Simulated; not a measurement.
# Na3Bi (model cell, started as anti-ReO3 type): phonons and vibrational spectra

Task: relax Na3Bi (model cell, started as anti-ReO3 type), then find its harmonic phonons.

Method: DFT PBEsol, scalar-relativistic, plane waves, PAW; PAW set soft_1.

Most raw output is cut from this account.

The structure was built from a prototype and need not be the compound's stable phase.

In doubt: the program warns that the response may not be converged on this k-mesh (steps 4, 6), which bears on the force constants and all frequencies.

## Step 1: The starting structure

Symmetry: Pm-3m, No. 221, cubic system. Conventional cell: a = 5.976 Å, b = 5.976 Å, c = 5.976 Å, α = 90.00°, β = 90.00°, γ = 90.00°. Nearest to Bi lie 6 Na at 2.99 Å. Nearest to Na lie 2 Bi at 2.99 Å. Farther neighbours are not listed.

## Step 2: Bringing the structure to rest

The cell and atoms are relaxed, since residual forces and stress would shift the frequencies.

Input file input.yaml:

```yaml
crystal:
  lattice:
    - [5.976, 0.0, 0.0]
    - [0.0, 5.976, 0.0]
    - [0.0, 0.0, 5.976]
  atoms:
    - { symbol: Bi, position: [0.0, 0.0, 0.0] }
    - { symbol: Na, position: [0.5, 0.0, 0.0] }
    - { symbol: Na, position: [0.0, 0.5, 0.0] }
    - { symbol: Na, position: [0.0, 0.0, 0.5] }
kpoints:
  mp_grid: { grid: [6, 6, 6] }
hamiltonian:
  xc: pbesol
  pseudopotentials: { kind: paw, paw: { folder: soft_1 }, xc_functional: pbe }
scf:
  occupations: { method: gaussian, width: 0.02 }
output:
  forces: true
  stress: true
  eigenvalues: true
  write_density: true
  write_potential: true
  elf: true
  volumetric_format: npy
relax:
  adjacent_minimum: "off"
  f_tol: 0.005
  max_steps: 80
  cell: { stress_tol: 0.05 }
```

Run with:

```sh
dft run input.yaml --threads 4 --pin off --max-ram 10240MiB --backend cpu --events-out ev --progress --plain --runs-dir out
```

The job ended after 8 s (4 threads of Intel Xeon Platinum 8488C (Sapphire Rapids), shared host; peak memory 0.64 GiB).

Step by step:

```
step  energy less that of the first step (eV)  largest force component (eV/Å)  pressure (GPa)  volume (Å³)
   1                                   0.0000                          0.0000            0.39       213.42
   2                                  -0.0064                          0.0000            0.23       216.78
   3                                  -0.0099                          0.0000            0.01       221.67
  4*                                  -0.0101                          0.0000            0.01       221.67
```

Relaxation steps marked * repeat the geometry before them on a plane-wave basis chosen anew for their cell, so energy and pressure can jump there.

The run keeps the 48 symmetry operations that it works with, so distortions that break them were not tested.

```
conventional cell, symmetrised  before  after  change
                         a (Å)   5.976  6.052  +1.3 %
                         b (Å)   5.976  6.052  +1.3 %
                         c (Å)   5.976  6.052  +1.3 %
              volume (Å³/atom)   53.35  55.42  +3.9 %
```

Final coordinates:

```cif
data_structure
_symmetry_space_group_name_H-M 'P 1'
_symmetry_Int_Tables_number 1
_cell_length_a 6.0520
_cell_length_b 6.0520
_cell_length_c 6.0520
_cell_angle_alpha 90.000
_cell_angle_beta 90.000
_cell_angle_gamma 90.000
_cell_volume 221.67
loop_
_atom_site_label
_atom_site_type_symbol
_atom_site_fract_x
_atom_site_fract_y
_atom_site_fract_z
_atom_site_occupancy
Bi1 Bi 0.00000 0.00000 0.00000 1
Na2 Na 0.50000 0.00000 0.00000 1
Na3 Na 0.00000 0.50000 0.00000 1
Na4 Na 0.00000 0.00000 0.50000 1
```

Numbers from this step:

| Property | Result |
| --- | --- |
| pressure | 0.01268 GPa |
| gap on the k-mesh | 0.3460 eV |
| volume per atom | 55.42 Å³ |
| direct gap on mesh | 0.5412 eV |

ELF in the ac plane at fractional y = 0.000, with atoms of Bi and Na within 0.2 Å of it. It is the smooth field of the valence electrons, not physical close to the nuclei.

Values, 9 rows by 16 columns, each cell a mean:
```
0.18 0.27 0.42 0.55 0.48 0.10 0.28 0.50 0.49 0.45 0.12 0.25 0.58 0.48 0.35 0.20
0.47 0.50 0.57 0.63 0.59 0.26 0.05 0.08 0.10 0.05 0.11 0.45 0.64 0.61 0.53 0.48
0.26 0.29 0.38 0.48 0.51 0.38 0.16 0.05 0.04 0.09 0.26 0.46 0.51 0.44 0.33 0.27
0.42 0.35 0.10 0.05 0.12 0.14 0.08 0.04 0.03 0.05 0.11 0.14 0.09 0.04 0.22 0.41
0.37 0.56 0.27 0.02 0.03 0.05 0.04 0.02 0.02 0.03 0.05 0.05 0.02 0.08 0.48 0.48
0.30 0.21 0.08 0.13 0.23 0.21 0.11 0.05 0.04 0.07 0.16 0.23 0.18 0.08 0.12 0.27
0.41 0.45 0.53 0.59 0.57 0.39 0.14 0.04 0.03 0.07 0.25 0.50 0.60 0.57 0.49 0.42
0.39 0.44 0.52 0.61 0.57 0.19 0.07 0.20 0.25 0.13 0.07 0.39 0.63 0.57 0.47 0.41
0.14 0.21 0.40 0.53 0.45 0.09 0.37 0.49 0.42 0.51 0.17 0.21 0.56 0.46 0.31 0.15
```
Columns run along a (6.1 Å), rows up along c (6.1 Å). Atoms in or near the plane, at fractional coordinates: Bi at (0.00, 0.00), Na at (0.50, 0.00), Na at (0.00, 0.50).

Electrostatic potential energy in the ac plane at fractional y = 0.000, with atoms of Bi and Na within 0.2 Å of it. With pseudopotentials it is smooth inside the atoms' cores, unlike the true potential.

Ten even steps from '_' (-68 eV) to '@' (4 eV), each cell a mean:
```
..::++%%@@@@%%--__..**@@@@@@##--..
--==##@@@@@@@@##++**%%@@@@@@%%++--
**##@@@@@@@@@@@@@@@@@@@@@@@@@@%%##
@@@@@@@@@@@@@@@@@@@@@@@@@@@@@@@@@@
@@@@@@@@@@@@@@@@@@@@@@@@@@@@@@@@@@
@@@@@@@@@@@@@@@@@@@@@@@@@@@@@@@@@@
++##@@@@@@@@@@@@@@@@@@@@@@@@@@%%**
__--%%@@@@@@@@@@@@@@@@@@@@@@@@**..
__::##@@@@@@@@@@@@@@@@@@@@@@@@++__
::++%%@@@@@@@@@@@@@@@@@@@@@@@@##--
%%%%@@@@@@@@@@@@@@@@@@@@@@@@@@@@%%
@@@@@@@@@@@@@@@@@@@@@@@@@@@@@@@@@@
@@@@@@@@@@@@@@@@@@@@@@@@@@@@@@@@@@
%%%%@@@@@@@@@@@@@@@@@@@@@@@@@@@@%%
==**%%@@@@@@@@%%##%%@@@@@@@@@@##++
::--**%%@@@@%%++::--##@@@@@@##==::
..::==%%@@@@%%::____++@@@@@@**--..
```
Columns run along a (6.1 Å; values clipped at the 3rd and 97th percentile), rows up along c (6.1 Å). Atoms in or near the plane, at fractional coordinates: Bi at (0.00, 0.00), Na at (0.50, 0.00), Na at (0.00, 0.50).

Valence density in the ac plane at fractional y = 0.000, with atoms of Bi and Na within 0.2 Å of it. It is the smooth field of the valence electrons, not physical close to the nuclei.

Ten steps, logarithmic in the rise over the least value, from '_' (0 e/Å³) to '@' (19 e/Å³), each cell a mean:
```
##**==::..__::**@@%%==......--++##
**++--....__..--++==..____..::==++
----::..________..________....::--
......______________________......
..______________________________..
..______________________________..
++--..________________________..==
@@##::________________________==%%
@@##::______________________..++@@
##++..________________________--**
::..__________________________..::
__________________________________
......________________________....
::::....____________________....::
++==::....____..::::..____..::--==
##**==::..__..++####--____..--++**
%%##++::..__::##@@@@++......--**##
```
Columns run along a (6.1 Å), rows up along c (6.1 Å). Atoms in or near the plane, at fractional coordinates: Bi at (0.00, 0.00), Na at (0.50, 0.00), Na at (0.00, 0.50).

In this step the volume went from 53.35 to 55.42 Å³/atom.

## Step 3: Tight relaxation, k-mesh 6×6×6

Phonons need a cell at rest on their own settings, so the relaxation is repeated with tight tolerances on forces and stress, using the mesh and the filling of the phonon run that follows.

input.yaml, the sections that differ from step 2:

```yaml
crystal:
  lattice:
    - [6.0520286856, 0.0, 0.0]
    - [0.0, 6.0520286856, 0.0]
    - [0.0, 0.0, 6.0520286856]
  atoms:
    - { symbol: Bi, position: [0.0, 0.0, 0.0] }
    - { symbol: Na, position: [0.5, 0.0, 0.0] }
    - { symbol: Na, position: [0.0, 0.5, 0.0] }
    - { symbol: Na, position: [0.0, 0.0, 0.5] }
scf:
  occupations: { method: fixed }
output:
  forces: true
  stress: true
  eigenvalues: true
relax:
  adjacent_minimum: "off"
  f_tol: 0.001
  max_steps: 60
  cell: { stress_tol: 0.01 }
# kpoints, hamiltonian: as in step 2
```

Elapsed: 5.6 s, on 4 threads; peak memory 0.64 GiB.

Little changed from the start: no atom moved by 0.005 Å and no cell edge by 0.1 %.

Numbers from this step:

```
pressure           : 0.007930 GPa
volume per atom    : 55.45 Å³
direct gap on mesh : 0.5410 eV
```

The forces vanish by symmetry and the pressure is 0.008 GPa, within the tolerances set. The cell now holds 55.45 Å³/atom.

## Step 4: A first phonon run

The phonons are first tried on the mesh that the gap suggested.

input.yaml, the sections that differ from step 3:

```yaml
crystal:
  lattice:
    - [6.0530666295, 0.0, 0.0]
    - [0.0, 6.0530666295, 0.0]
    - [0.0, 0.0, 6.0530666295]
  atoms:
    - { symbol: Bi, position: [0.0, 0.0, 0.0] }
    - { symbol: Na, position: [0.5, 0.0, 0.0] }
    - { symbol: Na, position: [0.0, 0.5, 0.0] }
    - { symbol: Na, position: [0.0, 0.0, 0.5] }
output:
  eigenvalues: true
phonons:
  method: dfpt
  dielectric: true
  rigid_motions: translations
# kpoints, hamiltonian, scf: as in step 3
# relax: removed
```

Wall time 74 s (4 threads); peak memory 2 GiB; 4.4 min of CPU time.

This step gave:

```yaml
sum_rule_residual_before_enforcement: 4.33e-5 eV/Å²
miss_of_the_charge_sum_rule: 9.86e-4 e
estimated_error_of_the_dielectric_tensor: 0.02619
estimated_error_of_the_born_charges: 0.01991 e
point_group: m-3m
highest_optical_mode_at_the_zone_centre_no_lo_to_term: 213.6 cm⁻¹
lowest_optical_zone_centre_mode: 50.26 cm⁻¹
mean_high_frequency_dielectric_constant: 5.914
largest_born_charge_third_of_the_trace: -1.839 e
mean_static_dielectric_constant: 6.723
top_of_the_zone_centre_spectrum_with_the_field: 224.6 cm⁻¹
```

The highest optical mode at Γ without the field comes at 213.6 cm⁻¹, but the log warns of the mesh: “the force constants stand on the 6×6×6 k-mesh, whose period is 9.39 times the interband length at k = (0.0000, 0.0000, 0.0000), direct gap 0.541 eV, under 14: take them and everything formed from them as unconverged”.

## Step 5: Tight relaxation, k-mesh 10×10×10

The k mesh is raised to 10×10×10 since a zone-centre run on the first mesh warned that it was too coarse for the force constants, and the cell is relaxed again on it.

input.yaml, the sections that differ from step 4:

```yaml
kpoints:
  mp_grid: { grid: [10, 10, 10] }
output:
  forces: true
  stress: true
  eigenvalues: true
relax:
  adjacent_minimum: "off"
  f_tol: 0.001
  max_steps: 60
  cell: { stress_tol: 0.01 }
# crystal, hamiltonian, scf: as in step 4
# phonons: removed
```

Elapsed: 8.7 s, on 4 threads; peak memory 0.76 GiB; 32 s of CPU time.

Little changed from the start: no atom moved by 0.005 Å and no cell edge by 0.1 %.

Numbers from this step:

```
pressure           : 0.007038 GPa
gap on the k-mesh  : 0.3474 eV
direct gap on mesh : 0.5422 eV
```

The forces vanish by symmetry and the pressure is 0.007 GPa, within the tolerances set. The cell now holds 55.45 Å³/atom.

## Step 6: Modes at Γ

The zone centre is the only wavevector solved here; it holds the modes that light can see, as far as symmetry allows. The response to a homogeneous field gives the Born charges and the dielectric tensor.

input.yaml, as its differences from that of step 5:

```diff
@@ -18,9 +18,6 @@
 output:
-  forces: true
-  stress: true
   eigenvalues: true
-relax:
-  adjacent_minimum: "off"
-  f_tol: 0.001
-  max_steps: 60
-  cell: { stress_tol: 0.01 }
+phonons:
+  method: dfpt
+  dielectric: true
+  rigid_motions: translations
```

The job ended after 3.9 min (4 threads; peak memory 5.8 GiB; 14 min of CPU time).

Numbers from this step:

```yaml
sum_rule_residual_before_enforcement: 4.38e-5 eV/Å²
miss_of_the_charge_sum_rule: 2.29e-4 e
estimated_error_of_the_dielectric_tensor: 0.04330
estimated_error_of_the_born_charges: 0.02466 e
lowest_optical_zone_centre_mode: 50.15 cm⁻¹
mean_high_frequency_dielectric_constant: 5.896
mean_static_dielectric_constant: 6.705
top_of_the_zone_centre_spectrum_with_the_field: 224.7 cm⁻¹
```

Without the LO-TO term. Patterns of degenerate modes are one choice out of their space. Modes at Γ, with each element's share of the kinetic energy:

```
mode  frequency (cm⁻¹)  symmetry  Bi %  Na %
   1               0.0  acoustic    75    25
   2               0.0  acoustic    75    25
   3               0.0  acoustic    75    25
   4              50.1       T2u     0   100
   5              50.1       T2u     0   100
   6              50.1       T2u     0   100
   7              53.5       T1u    16    84
   8              53.5       T1u    16    84
   9              53.5       T1u    16    84
  10             213.6       T1u     9    91
  11             213.6       T1u     9    91
  12             213.6       T1u     9    91
```

Displacements in mode 6 (50.1 cm⁻¹), the largest set to 1:
```
Bi1  0.00  0.00  0.00
Na2  0.00 -0.04  1.00
Na3  0.07  0.00 -1.00
Na4 -0.07  0.04  0.00
```

Displacements in mode 12 (213.6 cm⁻¹), the largest set to 1:
```
Bi1  0.00 -0.01 -0.10
Na2  0.00  0.00 -0.02
Na3  0.00  0.11 -0.02
Na4  0.00  0.00  1.00
```

High-frequency dielectric tensor, which the program warns is not settled by the k meshes in reach. Tensor:

```
       x      y      z
x  5.896      0      0
y      0  5.896      0
z      0      0  5.896
```

Static dielectric tensor, which the program warns is not settled by the k meshes in reach. Tensor:

```
       x      y      z
x  6.705      0      0
y      0  6.705      0
z      0      0  6.705
```

Optical modes at the zone centre, without and with the macroscopic field of the longitudinal modes; each column is sorted by frequency, so a row need not hold one and the same mode. Modes with and without the field, by row:

```
rank among optical modes  no field (cm⁻¹)  q along (1, 0, 0) (cm⁻¹)
                       1             50.1                      50.1
                       2             50.1                      50.1
                       3             50.1                      50.1
                       4             53.5                      53.5
                       5             53.5                      53.5
                       6             53.5                      54.3
                       7            213.6                     213.6
                       8            213.6                     213.6
                       9            213.6                     224.7
```

Born charge (rows field, columns displacement) (e), principal values of the symmetric part by kind of site:

```
atom  atoms with these values    low  middle   high   mean
 Bi1                        1  -1.84   -1.84  -1.84  -1.84
 Na2                        3   0.11    0.11   1.62   0.61
```

In full for Na2:

```
1.62 0.00 0.00
0.00 0.11 0.00
0.00 0.00 0.11
```

Transverse modes. Lines of the infrared spectrum (strongest = 100):

```
position (cm⁻¹)  label  relative intensity
             50    T2u                 0.0
             54    T1u                 1.8
            214    T1u                 100
```

Before it was imposed, the acoustic sum rule was missed by 4.4e-5 eV/Å² and the charge sum rule by 2.3e-4 e. Small misses are needed for a sound result but don't prove that mesh and cutoff are converged. Against the first mesh the highest mode moved by +0.0 cm⁻¹. The lowest optical mode is real, 50.1 cm⁻¹.

The log warns of the k mesh: “the force constants stand on the 10×10×10 k-mesh, whose period is 11.77 times the interband length at k = (0.0000, 0.0000, 0.0000), direct gap 0.542 eV, under 14: take them and everything formed from them as unconverged”.

## Step 7: Results

| Quantity | Value |
| --- | --- |
| space group after relaxation (within 0.01 Å) | Pm-3m |
| volume per atom | 55.4 Å³ |
| gap on the k-mesh | 0.347 eV |
| highest optical mode at the zone centre (no LO-TO term) | 214 cm⁻¹ |
| top of the zone-centre spectrum with the field | 225 cm⁻¹ |
| lowest optical zone-centre mode | 50.1 cm⁻¹ |
| mean high-frequency dielectric constant | 5.90 |
| mean static dielectric constant | 6.71 |
| largest Born charge (third of the trace) | -1.84 e |
| imaginary modes at Γ (the only wavevector solved) | none |

What this shows: The structure is stable against zone-centre distortions, since no mode there is imaginary; other wavevectors were not solved, so zone-boundary instabilities are untested. Without the field, the optical modes at Γ span 50 to 214 cm⁻¹. No dispersion was computed. The highest mode in this list at Γ, 213.6 cm⁻¹, is mostly motion of Na (91 % of the kinetic energy). With the macroscopic field of the longitudinal modes the top of the zone-centre spectrum lies at 225 cm⁻¹, against 214 cm⁻¹ without it. Lattice motion raises the mean dielectric constant from 5.896 to 6.705. The strongest infrared line is at 214 cm⁻¹. With the field response the log warns that the k mesh is coarse for the force constants too, so the frequencies may not be converged. In at least one run the field response is not settled by the k meshes in reach, so its dielectric tensor, Born charges and longitudinal modes are rough. Spin-orbit coupling is left out, which can matter for the heavy elements here. The PAW files were made for PBE and serve the other functionals too. The starting cell was built on a prototype and not taken from a measurement, so the phase need not exist. These are harmonic frequencies at zero temperature: anharmonic shifts, linewidths and thermal expansion are left out.

[Logs are printed without paths, hosts, clocks, repeated set-up lines and the standing remarks that a program may print on its own settings, such as how far it seeks lower states.]

[Hosts, paths, dates, database ids (printed as entryN), source tags and the programs' standing remarks are cut or masked in the printed files.]
